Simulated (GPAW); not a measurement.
Entries from a set of simulations; values are calculated unless marked as measured.

```
Hf2NS2 MXene monolayer: work function by functional and basis
1.0
     3.39303    0.00000    0.00000
    -1.69652    2.93846    0.00000
     0.00000    0.00000   19.69910
S Hf N
2 2 1
Direct
  0.33333 0.66666 0.35535
  0.66667 0.33333 0.64466
  0.66667 0.33333 0.43479
  0.33333 0.66666 0.56521
  0.00000 0.00000 0.50000
# method: GPAW, PAW setups; slab in vacuum (and 2 further levels or steps)
# program: GPAW 26.7.0
# settings of one run: mode pw, cutoff 500 eV, PBE, k mesh (12, 12), fermi-dirac smearing, smearing width 0.05 eV, nbands 160, dipole on, probe 4.8 Å, vac 7 Å
# cost: 9 runs, 31 min in all on 1 thread of Arm Neoverse V1, shared host (the runs of this entry)
# notes: The cell holds an odd number of electrons, so without spin polarisation it must come out metallic and without a moment, whatever its true state. The layer’s cell and atoms come from the relaxation; spin-orbit coupling and temperature are left out.
# work function, upper and lower face: 5.542 and 5.551 eV
# dipole along the normal: 3.6e-4 e Å, near the numerical noise
```

[Logs are printed without paths, hosts, clocks, repeated set-up lines and the standing remarks that a program may print on its own settings, such as how far it seeks lower states.]

[Hosts, paths, dates, database ids (printed as entryN), source tags and the programs' standing remarks are cut or masked in the printed files.]
